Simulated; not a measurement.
# What other settings do to the phonons of LiBeF3 (model cell, started as cubic perovskite with Be in the octahedra)

Aim: a phonon run on LiBeF3 (model cell, started as cubic perovskite with Be in the octahedra) at the usual settings, then tests of other inputs against it.

Program: an electronic-structure code. Level of theory: DFT PBE, scalar-relativistic, plane waves, PAW; PAW set soft_1. Results are calculated unless marked as measured.

The structure was built from a prototype and need not be the compound's stable phase.

## Step 1: Set-up

The structure is cubic, space group Pm-3m (No. 221). The conventional cell has a = 3.497 Å, b = 3.497 Å, c = 3.497 Å, α = 90.00°, β = 90.00°, γ = 90.00°. Nearest to Li lie 12 F at 2.47 Å. Nearest to Be lie 6 F at 1.75 Å. Nearest to F lie 2 Be at 1.75 Å. Farther neighbours and most contacts between anions are not listed.

## Step 2: Modes at Γ

The cell comes from relaxations at this level that are not shown. The zone centre comes first: it holds the modes that light can see, as far as symmetry allows. The response to a homogeneous field gives the Born charges and the dielectric tensor.

File input.yaml:

```yaml
crystal:
  lattice:
    - [3.497342264, 0.0, 0.0]
    - [0.0, 3.497342264, 0.0]
    - [0.0, 0.0, 3.497342264]
  atoms:
    - { symbol: Li, position: [0.0, 0.0, 0.0] }
    - { symbol: Be, position: [0.5, 0.5, 0.5] }
    - { symbol: F, position: [0.5, 0.5, 0.0] }
    - { symbol: F, position: [0.5, 0.0, 0.5] }
    - { symbol: F, position: [0.0, 0.5, 0.5] }
kpoints:
  mp_grid: { grid: [8, 8, 8] }
hamiltonian:
  xc: pbe
  pseudopotentials: { kind: paw, paw: { folder: soft_1 } }
scf:
  occupations: { method: fixed }
output:
  eigenvalues: true
phonons:
  method: dfpt
  dielectric: true
  rigid_motions: translations
```

The run is started by

```sh
dft run input.yaml --threads 4 --pin off --max-ram 16384MiB --backend cpu --events-out ev --progress --plain --runs-dir out
```

Numbers of over 12 decimals in the logs are rounded to 6 here.

Output:

```text
Engine: dft, aarch64-unknown-linux-gnu
Pseudopotentials: kind: paw
Pseudopotential: Li, paw, valence charge 3, recommended cutoff 420 eV (normal), soft_1/Li.paw
Pseudopotential: Be, paw, valence charge 2, recommended cutoff 420 eV (normal), soft_1/Be.paw
Pseudopotential: F, paw, valence charge 7, recommended cutoff 420 eV (normal), soft_1/F.paw
Functional definition: PBE
  parameter kappa = 0.804
  parameter beta = 0.066725
  exchange = pbe_x(kappa = kappa, mu = beta*pi^2/3)
  correlation = pbe_c(beta = beta)
Crystal: 5 atoms, lattice volume = 42.777 Å³
Basis set: ecut = 420 eV, 847 PW (Γ), exchange–correlation on 48×48×48 points (8 copies of the dense FFT grid, shifted against one another)
Bands: 18, of which v1, the nominal top of the filled ones, is band 13 counted from 1 (12 counted from 0)
Symmetry: 48 space group operations
k-points: 170 of 512 (irreducible under 2 space group operations, time reversal used)
Non-local potential: Li, projectors of the file, l = 0: 3, l = 1: 2, l = 2: 1
Non-local potential: Be, projectors of the file, l = 0: 2, l = 1: 2, l = 2: 1
Non-local potential: F, projectors of the file, l = 0: 2, l = 1: 2, l = 2: 1
PAW form: soft (Blöchl's): semilocal exchange-correlation on the pseudo side does not see the compensation charge
PAW one-centre angular grid: Li, 110 points (default); XC on 96 Gauss nodes
PAW one-centre angular grid: Be, 110 points (default); XC on 64 Gauss nodes
PAW one-centre angular grid: F, 110 points (default); XC on 64 Gauss nodes
Initial density: superposition of atomic densities (chi_scale 0.1, normalization cell, long waves kept (reshape's long-wave potential 0.02 eV rms))
Initial wavefunctions: pseudopotential atomic-orbital guess
Functional: x = pbe(κ = 0.804, μ = 0.219515), c = pbe(β = 0.066725)
SCF iter   1: F=—  HF=-2728.295108 eV  |F-HF|=—  |Δ(HF+E_count)|=         —  Δρ=6.34e-2  dr2=9.95e-1  ethr=3.10e-3  ⟨swp⟩=4.7  Hψ=14557  notcnv=0  defer=387
preconditioner: auto → none  [insulator: Δε(μ)=7.558 eV  Ē_g=19.550 eV  n_scr=6 (ndim 8)  ℏωp=27.8 eV  f_vac=0.000  ε∞_Penn≈3.0]
SCF iter   2: F=—  HF=-2728.385251 eV  |F-HF|=—  |Δ(HF+E_count)|=   9.01e-2  Δρ=2.75e-2  dr2=1.27e-1  ethr=3.10e-3  ⟨swp⟩=2.1  Hψ=6558  notcnv=0  defer=333
SCF iter   3: F=—  HF=-2728.402556 eV  |F-HF|=—  |Δ(HF+E_count)|=   1.73e-2  Δρ=1.19e-2  dr2=2.95e-2  ethr=4.87e-4  ⟨swp⟩=2.0  Hψ=4790  notcnv=0  defer=488
SCF iter   4: F=—  HF=-2728.417142 eV  |F-HF|=—  |Δ(HF+E_count)|=   1.46e-2  Δρ=7.63e-4  dr2=1.71e-4  ethr=1.13e-4  ⟨swp⟩=2.1  Hψ=5449  notcnv=0  defer=496
SCF iter   5: F=—  HF=-2728.417274 eV  |F-HF|=—  |Δ(HF+E_count)|=   1.32e-4  Δρ=1.00e-4  dr2=1.56e-6  ethr=6.59e-7  ⟨swp⟩=2.0  Hψ=5447  notcnv=0  defer=505
SCF iter   6: F=—  HF=-2728.417276 eV  |F-HF|=—  |Δ(HF+E_count)|=   2.07e-6  Δρ=2.06e-5  dr2=7.71e-8  ethr=5.98e-9  ⟨swp⟩=2.0  Hψ=4685  notcnv=0  defer=230
SCF iter   7: F=—  HF=-2728.417276 eV  |F-HF|=—  |Δ(HF+E_count)|=   1.06e-7  Δρ=9.85e-7  dr2=1.41e-10  ethr=2.96e-10  ⟨swp⟩=2.0  Hψ=4804  notcnv=0  defer=230
SCF iter   8: F=-2728.417276 eV  HF=-2728.417276 eV  |F-HF|=2.73e-12  |Δ(HF+E_count)|=  3.28e-10  Δρ=7.82e-8  dr2=1.53e-12  ethr=1.00e-12  ⟨swp⟩=10.1  Hψ=16291  notcnv=0
SCF 1 converged in 8 iterations: F = -2728.417276 eV  dr2 = 1.53e-12
  greatest PAW one-centre occupation: 1.000 electrons in one spin orbital (limit 2), on the Li atom at site 0 (counted from 0), in its partial waves of l = 0
DFPT response loops at Γ: preconditioner auto → none (the input reference at scf.mixing.eps_inf says where Resta's filter doesn't serve); β = 0.50; Broyden in place of MSR1
SCF converged after 8 iterations
Free energy (F): -2728.417276 eV
Harris-Foulkes:  -2728.417276 eV  (|F-HF|=2.73e-12)
Internal energy: -2728.417276 eV  (E = F + TS)
E sigma→0 (E₀):  -2728.417276 eV
Fermi energy:    2.250274 eV
--- Per-component energies (eV) ---
  E_band       = -193.803018
  E_kinetic    = 632.534020
  E_local      = -1840.390446  (includes V_loc(G=0)·N_el)
  E_nonlocal   = 245.256168
  E_hartree    = 668.614752
  E_xc         = -261.358129
  E_vxc        = -329.931205  (∫ρ·V_xc dr)
  E_paw        = -698.444183  (= ΣΔE_a)
  E_vpaw       = -238.503319  (= ΣTr[D̂ρ^β])
  E_aug_tail   = 0.002297  (compensation charges beyond the density's cutoff)
  E_ewald      = -1474.631755
  E_smearing   = -0.000000  (= −TS)
  E_closure    = -0.000000  (closes the sum)
  Σ components = -2728.417276   (vs F -2728.417276, Δ=0.00e0)
--- Band table (eV; the first three rows and the last of 170) ---
  k-point 0: bands = [... 9 lower, 1.2150, 1.4818, 1.4818, 1.4818, 9.7792, 14.7542, 17.5192, 17.5192, ... 1 higher]
  k-point 1: bands = [... 9 lower, 1.1627, 1.2787, 1.4439, 1.4439, 10.0364, 14.9012, 16.2873, 17.3646, ... 1 higher]
  k-point 2: bands = [... 9 lower, 0.9395, 1.0384, 1.4140, 1.4140, 10.7004, 14.9507, 15.3800, 17.0120, ... 1 higher]
  k-point 169: bands = [... 9 lower, 1.0244, 2.2503, 2.2503, 2.2503, 13.8442, 14.5158, 14.5158, 14.5158, ... 1 higher]
--- Phonons (Γ-DFPT): 4 representative perturbations + reference, on 170 of 512 k-points (Σ response iterations 14) ---
  k mesh reduced under 2 symmetry operations, with k and −k counted as one. Each operation leaves every solved perturbation unchanged. A smaller set is not considered because the run solves the response to a homogeneous field
  ASR residual: 3.748e-3 → 0.000e0 eV/Å²; symmetrization residual: 9.351e-7 eV/Å²
  ASR residual per site (eV/Å²): 3.71e-4 3.75e-3 1.72e-3 1.72e-3 1.72e-3
  Γ frequencies (cm⁻¹): -208.46 -208.46 -208.46 0.00 0.00 0.00 207.71 207.71 207.71 212.48 212.48 212.48 485.87 485.87 485.87
  ε∞ (high-frequency dielectric tensor):
        2.171563     0.000000     0.000000
        0.000000     2.171563     0.000000
        0.000000     0.000000     2.171563
  softest optical mode at Γ: -208.46 cm⁻¹; the repairs (sum rule, projections) moved no ω² at Γ by more than (10.66 cm⁻¹)²
  Born effective charges Z* (e; rows j = field, columns β = displacement):
    site 0:
         1.18591    0.00000    0.00000
        -0.00000    1.18591    0.00000
         0.00000    0.00000    1.18591
    site 1:
         2.18910    0.00000    0.00000
         0.00000    2.18910    0.00000
         0.00000    0.00000    2.18910
    site 2:
        -0.87562    0.00000    0.00000
        -0.00000   -0.87562    0.00000
         0.00000    0.00000   -1.62377
    site 3:
        -0.87562    0.00000    0.00000
        -0.00000   -1.62377    0.00000
         0.00000    0.00000   -0.87562
    site 4:
        -1.62377    0.00000    0.00000
        -0.00000   -0.87562    0.00000
         0.00000    0.00000   -0.87562
  Z* charge neutrality: 5.080e-5 e pre-enforcement
  k-mesh period / interband length: 28.0 Å / 0.80 Å = 35.08 at k = (-0.5000, -0.5000, -0.5000), direct gap 11.594 eV — 14 or more, which is no proof of convergence
  optical modes at Γ without the LO–TO term, one row a degenerate level:
      ω (cm⁻¹)  modes    IR ((D/Å)²/amu)
       -208.46      3            41.6676
        207.71      3            24.3424
        212.48      3             0.0000
        485.87      3             0.0105
  optical modes at Γ + LO–TO along q̂ = [1.0000, 0.0000, 0.0000]:
      ω (cm⁻¹)  modes    IR ((D/Å)²/amu)
       -208.46      2            27.7784
         87.27      1             0.1614
        207.71      2            16.2283
        212.48      3             0.0000
        485.80      1             0.0029
        485.87      2             0.0070
        705.28      1            21.8426
  optical modes at Γ + LO–TO along q̂ = [0.0000, 1.0000, 0.0000]:
      ω (cm⁻¹)  modes    IR ((D/Å)²/amu)
       -208.46      2            27.7784
         87.27      1             0.1614
        207.71      2            16.2283
        212.48      3             0.0000
        485.80      1             0.0029
        485.87      2             0.0070
        705.28      1            21.8426
  optical modes at Γ + LO–TO along q̂ = [0.0000, 0.0000, 1.0000]:
      ω (cm⁻¹)  modes    IR ((D/Å)²/amu)
       -208.46      2            27.7784
         87.27      1             0.1614
        207.71      2            16.2283
        212.48      3             0.0000
        485.80      1             0.0029
        485.87      2             0.0070
        705.28      1            21.8426
```

Run time: 18 s. Hardware: 4 threads of Arm Neoverse V1, shared host; peak memory 0.76 GiB.

In the SCF lines HF is the Harris–Foulkes energy and dr2 the Hartree energy of the density residual, in eV; the loop may stop once dr2 is under the threshold and the program's other checks hold. Hψ counts applications of the Hamiltonian.

Numbers from this step:

```
gap on the k-mesh                                       : 7.529 eV
volume per atom                                         : 8.555 Å³
sum-rule residual before enforcement                    : 0.003748 eV/Å²
miss of the charge sum rule                             : 5.08e-5 e
point group                                             : m-3m
highest optical mode at the zone centre (no LO-TO term) : 485.9 cm⁻¹
lowest optical zone-centre mode                         : -208.5 cm⁻¹
mean high-frequency dielectric constant                 : 2.172
largest Born charge (third of the trace)                : 2.189 e
top of the zone-centre spectrum with the field          : 705.3 cm⁻¹
```

Without the LO-TO term. Patterns of degenerate modes are one choice out of their space. The modes at Γ (shares of kinetic energy by element, %) (negative means imaginary):

```
mode  frequency (cm⁻¹)  symmetry  Li %  Be %  F %
   1            -208.5       T1u    75     8   17
   2            -208.5       T1u    75     8   17
   3            -208.5       T1u    75     8   17
   4               0.0  acoustic    10    12   78
   5               0.0  acoustic    10    12   78
   6               0.0  acoustic    10    12   78
   7             207.7       T1u    14    75   11
   8             207.7       T1u    14    75   11
   9             207.7       T1u    14    75   11
  10             212.5       T2u     0     0  100
  11             212.5       T2u     0     0  100
  12             212.5       T2u     0     0  100
  13             485.9       T1u     1     5   94
  14             485.9       T1u     1     5   94
  15             485.9       T1u     1     5   94
```

Displacements in mode 3 (-208.5 cm⁻¹), the largest set to 1:
```
Li1  1.00 -0.37 -0.17
Be2  0.28 -0.10 -0.05
F3  -0.17  0.06  0.03
F4  -0.17  0.06  0.03
F5  -0.15  0.06  0.03
```

Displacements in mode 7 (207.7 cm⁻¹), the largest set to 1:
```
Li1 -0.02 -0.27 -0.49
Be2  0.05  0.55  1.00
F3   0.00 -0.01 -0.26
F4   0.00 -0.14 -0.02
F5  -0.01 -0.01 -0.02
```

Before it was imposed, the acoustic sum rule was missed by 0.0037 eV/Å² and the charge sum rule by 5.1e-5 e. Small misses are needed for a sound result but don't prove that mesh and cutoff are converged. The lowest optical mode is imaginary, 208.5i cm⁻¹, so the energy falls along it.

## Step 3: Phonons on a q mesh

Stability and thermal properties need the whole zone. Linear response on a 4×4×4 q mesh gives force constants as far as a supercell of that size would, and the tensors from the zone-centre run are typed in so that the long-range dipole term is interpolated apart.

input.yaml, the sections that differ from step 2:

```yaml
phonons:
  method: dfpt
  qmesh: [4, 4, 4]
  temperatures: { t_max: 1000, t_step: 50 }
  qpath:
    path:
      - [[0.0, 0.0, 0.0], [0.0, 0.5, 0.0], [0.5, 0.5, 0.0], [0.0, 0.0, 0.0], [0.5, 0.5, 0.5], [0.0, 0.5, 0.0]]
      - [[0.5, 0.5, 0.5], [0.5, 0.5, 0.0]]
    npoints: 10
  non_analytic_term:
    high_frequency_dielectric_tensor: [[2.1716, 0.0, 0.0], [0.0, 2.1716, 0.0], [0.0, 0.0, 2.1716]]
    born_effective_charges:
      - { species: Li, tensor: [[1.1859, 0.0, 0.0], [0.0, 1.1859, 0.0], [0.0, 0.0, 1.1859]] }
      - { species: Be, tensor: [[2.1891, 0.0, 0.0], [0.0, 2.1891, 0.0], [0.0, 0.0, 2.1891]] }
      - { species: F, tensor: [[-0.8756, 0.0, 0.0], [0.0, -0.8756, 0.0], [0.0, 0.0, -1.6238]] }
      - { species: F, tensor: [[-0.8756, 0.0, 0.0], [0.0, -1.6238, 0.0], [0.0, 0.0, -0.8756]] }
      - { species: F, tensor: [[-1.6238, 0.0, 0.0], [0.0, -0.8756, 0.0], [0.0, 0.0, -0.8756]] }
    source: "zone-centre run at this cell"
# crystal, kpoints, hamiltonian, scf, output: as in step 2
```

Output:

```text
[...]
Crystal: 5 atoms, lattice volume = 42.777 Å³
Basis set: ecut = 420 eV, 847 PW (Γ), exchange–correlation on 48×48×48 points (8 copies of the dense FFT grid, shifted against one another)
Bands: 18, of which v1, the nominal top of the filled ones, is band 13 counted from 1 (12 counted from 0)
Symmetry: 48 space group operations
k-points: 35 of 512
[...]
SCF iter   1: F=—  HF=-2728.295178 eV  |F-HF|=—  |Δ(HF+E_count)|=         —  Δρ=6.35e-2  dr2=9.96e-1  ethr=3.10e-3  ⟨swp⟩=4.6  Hψ=2993  notcnv=0  defer=77
[...]
SCF iter   8: F=-2728.417276 eV  HF=-2728.417276 eV  |F-HF|=2.27e-12  |Δ(HF+E_count)|=  3.40e-10  Δρ=8.11e-8  dr2=1.63e-12  ethr=1.00e-12  ⟨swp⟩=10.1  Hψ=3305  notcnv=0
SCF 1 converged in 8 iterations: F = -2728.417276 eV  dr2 = 1.63e-12
[...]
NSCF: frozen V_eff on 35 k-points
[...]
DFPT response loops at q = (0, 0, 0) (fractional): preconditioner auto → none (the input reference at scf.mixing.eps_inf says where Resta's filter doesn't serve); β = 0.50; Broyden in place of MSR1
[...]
SCF converged after 8 iterations
Free energy (F): -2728.417276 eV
[...]
Internal energy: -2728.417276 eV  (E = F + TS)
E sigma→0 (E₀):  -2728.417276 eV
Fermi energy:    2.250274 eV
[...]
--- Band table (eV; the first three rows and the last of 35) ---
  k-point 0: bands = [... 9 lower, 1.2150, 1.4818, 1.4818, 1.4818, 9.7792, 14.7542, 17.5192, 17.5192, ... 1 higher]
  k-point 1: bands = [... 9 lower, 1.1627, 1.2787, 1.4439, 1.4439, 10.0364, 14.9012, 16.2873, 17.3646, ... 1 higher]
  k-point 2: bands = [... 9 lower, 0.9395, 1.0384, 1.4140, 1.4140, 10.7004, 14.9507, 15.3800, 17.0120, ... 1 higher]
  k-point 34: bands = [... 9 lower, 1.0244, 2.2503, 2.2503, 2.2503, 13.8442, 14.5158, 14.5158, 14.5158, ... 1 higher]
--- Phonons (Γ-DFPT): 4 representative perturbations + reference (Σ response iterations 14) ---
  ASR residual: 3.750e-3 → 0.000e0 eV/Å²; symmetrization residual: 1.150e-6 eV/Å²
  ASR residual per site (eV/Å²): 3.71e-4 3.75e-3 1.72e-3 1.72e-3 1.72e-3
[...]
--- Phonons (arbitrary-q DFPT): 10 irreducible q on the 4×4×4 mesh ---
  q = [0.0000, 0.0000, 0.0000] (star 1, of the zone-centre solve; hermiticity 2.34e-7, symmetrization 4.45e-13): -208.46 -208.46 -208.46 -0.00 -0.00 0.00 207.71 207.71 207.71 212.48 212.48 212.48 485.87 485.87 485.87
  q = [0.0000, 0.0000, 0.2500] (star 6, 9 solved perturbations in 1560 linear systems a pass and spin channel, the states on 200 of 512 k-point pairs; hermiticity 1.29e-7, symmetrization 4.24e-14): -191.84 -191.84 104.12 104.12 152.61 196.67 196.67 204.72 219.89 232.63 232.63 471.05 471.05 496.04 686.85
[...]
q = [0.0000, 0.2500, -0.5000] (star 12, 15 solved perturbations on 200 of 512 k-point pairs; hermiticity 1.64e-7, symmetrization 1.05e-8): -165.23 -160.50 -102.64 -46.58 172.37 178.48 202.31 236.74 261.59 285.09 364.46 433.97 505.53 592.14 651.96
[...]
sum rule: each row above includes the acoustic sum rule's correction from the zone centre's row sums; it moved no ω² by more than (10.64 cm⁻¹)²
  mesh force constants: q→R imaginary residual 1.28e-18; ASR residual 3.750e-3 → 0.000e0 eV/Å²; symmetrization residual 7.994e-15 eV/Å²
  interpolated dispersion: 63 rows × 15 modes
  density of states and harmonic sums: on the 20×20×20 q-mesh, interpolated from the force constants of a 4×4×4 supercell (with the dipole–dipole term of supplied tensors)
  largest difference from the sums on the solved wave vectors: F 5.17e-2 eV, S 9.14e-5 and C_V 3.94e-5 eV/K
  zero-point energy: 0.240604 eV/cell   skipped modes (ω ≤ 0): 1043, of them read as no rigid motion or as one in doubt: 1040 (3.635e0 modes/cell left out, lowest -208.46 cm⁻¹)   left out of the sums: 2.42e-1 of the cell's modes: C_V's classical limit lies that fraction below 3 k_B per atom; for a crystal, a wire or a layer, F and S can be off by more, and a phonons.interpolated_qmesh denser along its periods is the remedy for the sampling
```

The job ended after 3.8 min (4 threads; peak memory 1.1 GiB).

Numbers from this step:

| Item | Value |
| --- | --- |
| sum-rule residual before enforcement | 0.003750 eV/Å² |
| lowest frequency on the path | -208.5 cm⁻¹ |
| highest frequency on the path or at a solved wavevector | 705.3 cm⁻¹ |
| lowest mode on the q mesh (acoustic modes at Γ apart) | -208.5 cm⁻¹ |

Frequencies (cm⁻¹) solved at each irreducible wavevector; negative means imaginary. Frequencies by wavevector, by row:

```
q in reciprocal lattice units  star  mode 1  mode 2  mode 3  mode 4  mode 13  mode 14  mode 15
                        0 0 0     1  -208.5  -208.5  -208.5       0    485.9    485.9    485.9
                     0 0 0.25     6  -191.8  -191.8   104.1   104.1    471.1      496    686.9
                     0 0 -0.5     3  -168.7  -168.7   119.1   119.1    451.3    523.1    657.3
                  0 0.25 0.25    12  -189.7  -178.1   -13.4    26.2    507.8    509.7    685.3
                  0 0.25 -0.5    12  -165.2  -160.5  -102.6   -46.6    505.5    592.1      652
                  0 -0.5 -0.5     3  -170.4  -159.4  -159.4  -151.2    556.7    647.1    647.1
               0.25 0.25 0.25     8  -172.5  -172.5  -122.9   -37.5    487.2    528.7    677.1
               0.25 0.25 -0.5    12  -157.1  -147.9  -140.6   -70.5    521.6    611.5    632.9
               0.25 -0.5 -0.5     6    -171  -143.2  -143.2  -137.3    600.1    613.4    613.4
               -0.5 -0.5 -0.5     1  -171.6  -171.6  -171.6  -123.3    573.3    573.3    617.8
```

Symmetry leaves 10 wavevectors to solve. The lowest mode among them, the acoustic zeros apart, lies at Γ and is imaginary, 208.5i cm⁻¹, so the energy falls along it.

## Step 4: Test: Anderson mixing at beta 1.5

The change under test: Anderson mixing at beta 1.5. Strong mixing can keep the SCF from settling. Against the base run the input also has no typed dielectric and Born tensors, no q mesh and a cap on SCF iterations.

This step: DFT PBE, scalar-relativistic, plane waves, PAW.

input.yaml, the sections that differ from step 3:

```yaml
scf:
  occupations: { method: fixed }
  max_iter: 50
  mixing: { algorithm: anderson, beta: 1.5, ndim: 1, preconditioner: none }
phonons:
  method: dfpt
# crystal, kpoints, hamiltonian, output: as in step 3
```

Output:

```text
Error: invalid value for `scf.mixing.beta`: must be finite and in (0, 1]; got 1.5
```

The job ended after 0.02 s (4 threads; peak memory 0.032 GiB).

The program refused the input before any cycle.

The program's message: “Error: invalid value for `scf.mixing.beta`: must be finite and in (0, 1]; got 1.5”

The fault put into the input: mixing far too strong.

[end of part 1 of 2]

[Logs are printed without paths, hosts, clocks, repeated set-up lines and the standing remarks that a program may print on its own settings, such as how far it seeks lower states.]

[Hosts, paths, dates, database ids (printed as entryN), source tags and the programs' standing remarks are cut or masked in the printed files.]
